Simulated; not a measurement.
**How many bands does the GW gap of HfO2 (1T monolayer) need?**

How do accuracy and time trade against each other in G0W0 on HfO2 (1T monolayer)?

Calculated with an electronic-structure code; G0W0 on PBE, plane waves, PAW; PAW set soft_1.

Most raw output is cut from this account.

**1. Starting point**

The cell holds 3 atoms: 1 Hf and 2 O. Its edges and angles: a = 3.252 Å, b = 3.252 Å, c = 27.100 Å, α = 90.0°, β = 90.0°, γ = 120.0°. Vacuum lies along c.

The structure was relaxed with PBE. The runs that relaxed it are not among those shown. Spin-orbit coupling is left out unless a step names it. The Coulomb interaction is cut off across the vacuum.

**2. 79 empty bands, screening to 27 eV**

G0W0 replaces the xc potential by the self-energy, built once from these orbitals. Only a window of levels is corrected, while the sums run over the empty bands that the input names. This step takes PAW set soft_1 files.

The input, input.yaml:

```yaml
crystal:
  lattice:
    - [3.2524537034, 0.0, 0.0]
    - [-1.6262268517, 2.8167075318, 0.0]
    - [0.0, 0.0, 27.1]
  atoms:
    - { symbol: Hf, position: [0.0, 0.0, 0.5] }
    - { symbol: O, position: [0.3333333333, 0.6666666667, 0.5357936329] }
    - { symbol: O, position: [0.6666666667, 0.3333333333, 0.4642063671] }
  periodic: [true, true, false]
kpoints:
  mp_grid: { grid: [6, 6, 1] }
hamiltonian:
  xc: pbe
  pseudopotentials: { kind: paw, paw: { folder: soft_1 } }
scf:
  occupations: { method: fixed }
gw:
  n_empty_bands: 79
  ecut_chi: 27.0
  qp_bands: [v2, c2]
  qp_kpoints: band_edges
  screening: { model: contour_deformation }
```

Started as:

```
$ dft run input.yaml --threads 4 --pin off --max-ram 17510MiB --backend cpu --events-out ev --progress --plain --runs-dir out
```

Elapsed: 13 s, on 4 threads of Arm Neoverse V2, shared host; peak memory 0.55 GiB; 44 s of CPU time.

This step gave:

* bands summed: 98
* plane waves in the screening matrix: 101
* q-points in the mesh: 36
* G0W0 gap on the mesh: 7.838 eV
* k of the valence top: 0.1667, 0.1667, 0
* k of the conduction bottom: 0, -0.5, 0
* starting gap on the mesh: 4.833 eV
* Z at the valence top: 0.7866
* Z at the conduction bottom: 0.8201
* least direct G0W0 gap on the computed points: 8.110 eV

The gap on the mesh goes from 4.83 eV to 7.84 eV, a correction of +3.00 eV. Between the two edge states, bare exchange in place of the xc potential would open the gap by 10.60 eV, and correlation takes back 7.60 eV.

**3. 223 empty bands, screening to 54 eV**

Another rung: the empty bands reach about as high as the screening cutoff, so the two stay in balance.

input.yaml: that of step 2 with these lines changed.

```diff
@@ -18,4 +18,4 @@
 gw:
-  n_empty_bands: 79
-  ecut_chi: 27.0
+  n_empty_bands: 223
+  ecut_chi: 54.0
   qp_bands: [v2, c2]
```

It took 33 s on 4 threads; peak memory 1.1 GiB.

This step gave:

| Quantity | Value |
| --- | --- |
| bands summed | 242 |
| plane waves in the screening matrix | 195 |
| q-points in the mesh | 36 |
| G0W0 gap on the mesh | 7.414 eV |
| k of the valence top | 0.1667, 0.1667, 0 |
| k of the conduction bottom | 0, -0.5, 0 |
| starting gap on the mesh | 4.833 eV |
| Z at the valence top | 0.7684 |
| Z at the conduction bottom | 0.8120 |
| least direct G0W0 gap on the computed points | 7.685 eV |

Against the run with 6×6×1 mesh, 79 empty bands, screening to 27 eV, PAW set soft_1 files, the gap moves by −0.42 eV.

**4. 481 empty bands, screening to 90 eV**

input.yaml: that of step 3 with these lines changed.

```diff
@@ -17,5 +17,6 @@
   occupations: { method: fixed }
+  convergence: { dr2_threshold: 1.0e-10 }
 gw:
-  n_empty_bands: 223
-  ecut_chi: 54.0
+  n_empty_bands: 481
+  ecut_chi: 90.0
   qp_bands: [v2, c2]
```

It took 2.2 min on 4 threads; peak memory 2.5 GiB.

This step gave:

```yaml
bands_summed: 500
plane_waves_in_the_screening_matrix: 515
g0w0_gap_on_the_mesh: 7.362 eV
k_of_the_valence_top: 0.1667, 0.1667, 0
k_of_the_conduction_bottom: 0, -0.5, 0
starting_gap_on_the_mesh: 4.833 eV
least_direct_g0w0_gap_on_the_computed_points: 7.627 eV
```

Against the run with 6×6×1 mesh, 223 empty bands, screening to 54 eV, PAW set soft_1 files, the gap moves by −0.05 eV.

**5. 884 empty bands, screening to 135 eV**

input.yaml: that of step 4 with these lines changed.

```diff
@@ -17,6 +17,5 @@
   occupations: { method: fixed }
-  convergence: { dr2_threshold: 1.0e-10 }
 gw:
-  n_empty_bands: 481
-  ecut_chi: 90.0
+  n_empty_bands: 884
+  ecut_chi: 135.0
   qp_bands: [v2, c2]
```

Wall time 9.6 min (4 threads); peak memory 5.4 GiB; 38 min of CPU time.

Numbers from this step:

| Item | Value |
| --- | --- |
| bands summed | 903 |
| plane waves in the screening matrix | 849 |
| G0W0 gap on the mesh | 7.399 eV |
| k of the valence top | 0.1667, 0.1667, 0 |
| k of the conduction bottom | 0, -0.5, 0 |
| starting gap on the mesh | 4.833 eV |
| least direct G0W0 gap on the computed points | 7.661 eV |

Against the run with 6×6×1 mesh, 481 empty bands, screening to 90 eV, PAW set soft_1 files, the gap moves by +0.04 eV.

**6. Changing the k mesh: 3×3×1 mesh, 223 empty bands, screening to 54 eV, PAW set soft_1 files**

Only the mesh changes. It samples the long-range screening, which converges on its own terms. Bands and cutoff differ from the step before, so it is read against an earlier run that matches them.

input.yaml: that of step 5 with these lines changed.

```diff
@@ -11,3 +11,3 @@
 kpoints:
-  mp_grid: { grid: [6, 6, 1] }
+  mp_grid: { grid: [3, 3, 1] }
 hamiltonian:
@@ -18,4 +18,4 @@
 gw:
-  n_empty_bands: 884
-  ecut_chi: 135.0
+  n_empty_bands: 223
+  ecut_chi: 54.0
   qp_bands: [v2, c2]
```

The job ended after 8 s (4 threads; peak memory 0.85 GiB).

This step gave:

```
bands summed                                 : 242
plane waves in the screening matrix          : 195
G0W0 gap on the mesh                         : 7.497 eV
k of the valence top                         : 0, 0.3333, 0
k of the conduction bottom                   : 0, 0.3333, 0
starting gap on the mesh                     : 5.049 eV
least direct G0W0 gap on the computed points : 7.497 eV
```

Against the run with 6×6×1 mesh, 223 empty bands, screening to 54 eV, PAW set soft_1 files, the gap moves by +0.08 eV, while the start moved by +0.22 eV. A band edge is found at another k point on this mesh.

**7. Changing the k mesh: 9×9×1 mesh, 223 empty bands, screening to 54 eV, PAW set soft_1 files**

input.yaml: that of step 6 with these lines changed.

```diff
@@ -11,3 +11,3 @@
 kpoints:
-  mp_grid: { grid: [3, 3, 1] }
+  mp_grid: { grid: [9, 9, 1] }
 hamiltonian:
```

The job ended after 2 min (4 threads; peak memory 1.2 GiB; 7.5 min of CPU time).

Numbers from this step:

- bands summed: 242
- plane waves in the screening matrix: 195
- G0W0 gap on the mesh: 7.468 eV
- k of the valence top: 0.1111, 0.2222, 0
- k of the conduction bottom: 0, 0.4444, 0
- starting gap on the mesh: 4.871 eV
- least direct G0W0 gap on the computed points: 7.694 eV

Against the run with 3×3×1 mesh, 223 empty bands, screening to 54 eV, PAW set soft_1 files, the gap moves by −0.03 eV, while the start moved by −0.18 eV. A band edge is found at another k point on this mesh.

**8. Side by side**

Times are wall times on 4 threads of Arm Neoverse V2, shared host, good to a factor of about two.

```
 mesh           files            frequency  bands summed  cutoff (eV)  start (eV)  G0W0 (eV)     time  host memory (GiB)
6×6×1  PAW set soft_1  contour deformation            98           27       4.833      7.838     13 s               0.55
6×6×1  PAW set soft_1  contour deformation           242           54       4.833      7.414     33 s                1.1
6×6×1  PAW set soft_1  contour deformation           500           90       4.833      7.362  2.2 min                2.5
6×6×1  PAW set soft_1  contour deformation           903          135       4.833      7.399  9.6 min                5.4
3×3×1  PAW set soft_1  contour deformation           242           54       5.049      7.497      8 s               0.85
9×9×1  PAW set soft_1  contour deformation           242           54       4.871      7.468    2 min                1.2
```

How the two edges are built up, in eV (the quasiparticle level is the starting level plus Σx plus Σc less Vxc):

```
      run               edge  start      Σx     Σc     Vxc     Z     QP
 98 bands        valence top  -7.83  -26.32   4.17  -21.05  0.79  -8.94
 98 bands  conduction bottom  -3.00  -11.64  -3.43  -16.97  0.82  -1.11
242 bands        valence top  -7.83  -26.32   4.36  -21.05  0.77  -8.75
242 bands  conduction bottom  -3.00  -11.64  -3.66  -16.97  0.81  -1.33
500 bands        valence top  -7.83  -26.32   4.23  -21.05  0.76  -8.88
500 bands  conduction bottom  -3.00  -11.64  -3.84  -16.97  0.81  -1.51
903 bands        valence top  -7.83  -26.32   4.07  -21.05  0.76  -9.04
903 bands  conduction bottom  -3.00  -11.64  -3.96  -16.97  0.81  -1.64
```

**9. Summary of results**

* 98 bands, 27 eV: 7.838 eV
* 242 bands, 54 eV: 7.414 eV
* 500 bands, 90 eV: 7.362 eV
* 903 bands, 135 eV: 7.399 eV
* mesh and start: 6×6×1, PBE

**Reading.** From 98 to 903 bands the gap moves by −0.44 eV while the time grows 46-fold. Σc changes by −0.09 eV at the valence top and −0.53 eV at the conduction bottom, so the conduction edge carries most of the change. The gap turns back along the series, so no limit is drawn from it. On the 3×3×1 mesh in place of 6×6×1 the gap differs by +0.08 eV, of which +0.22 eV is already in the start. On the 9×9×1 mesh in place of 6×6×1 the gap differs by +0.05 eV, of which +0.04 eV is already in the start. The mesh in the plane is coarse for a sheet; gap and any exciton binding can still move on denser ones. The many-body steps are scalar-relativistic: spin-orbit coupling is not in them.

[Paths, hosts, dates, memory and timing lines, banners, echoed tables and standing remarks are left out of the program output.]

[Logs are printed without paths, hosts, clocks, repeated set-up lines and the standing remarks that a program may print on its own settings, such as how far it seeks lower states.]

[Runs of the session that timed out or met a known fault of the program may be left out.]

[Cells called generated may have been cut or substituted from an entry of the Crystallography Open Database or the Materials Project.]

[Hosts, paths, dates, database ids (printed as entryN), source tags and the programs' standing remarks are cut or masked in the printed files.]
